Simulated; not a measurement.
# The potential step between two gates: 2H-MoSTe bilayer, 2H (AA')

Two oppositely charged gates put a neutral stack in a displacement field D. The voltage between them is D/ε₀ times an electrical distance, shorter than the real one because the stack screens.

Set-up. Plane waves with PAW datasets (the program's set soft_2), PBE-D3(BJ); isolated slab, charged sheets 4 Å from the outer atoms behind model barriers, atoms held. Voltages count from the uncharged case.

| run | D/ε₀ (V/nm) | step in an electron's potential, upper less lower gate (eV) |
| --- | --- | --- |
| run 1 | −3.619 | −2.198 |
| run 2 | −1.810 | −1.088 |
| run 3 | 0.000 | 0.000 |
| run 4 | 1.810 | 1.073 |
| run 5 | 3.619 | 2.137 |
| run 6 | 5.428 | ? |

**Question.** What value belongs in the row marked “?”, and how far can the other rows tell?

A least-squares line through the 5 rows shown has slope 0.5985 and intercept −0.0152; no row lies more than 0.017 eV off it. The size of the slope, 0.598 nm, is the electrical distance; the sheets are 1.783 nm apart, and screening reaches beyond the outer atoms. At 5.428 it gives 0.5985 × 5.428 + (−0.0152) = 3.233 eV, beyond the rows fitted. Rounding and scatter of the rows alone allow about ±0.025 eV there.

The run itself gives 3.194 eV: a miss of −0.039 eV, or 1.2 % of the value. Screening changes with the field.

**Limits.** The gates are model sheets, not atoms. Spin-orbit coupling is left out, which changes the bands of elements this heavy.

Wall times in the study that this comes from, which may hold more runs than are used here (PBE-D3(BJ), TeMoS, 6 atoms, cutoff 420 eV), all on 4 threads of Intel Xeon 6975P-C (Granite Rapids), shared host:

| run | k-mesh | runs | wall time |
| --- | --- | --- | --- |
| cell relaxation | 12×12×1 | 1 | 63 s |
| SCF, bands and DOS | 24×24×1 | 3 | 52 to 60 s each |
| SCF and bands | 24×24×1 | 3 | 50 to 57 s each |
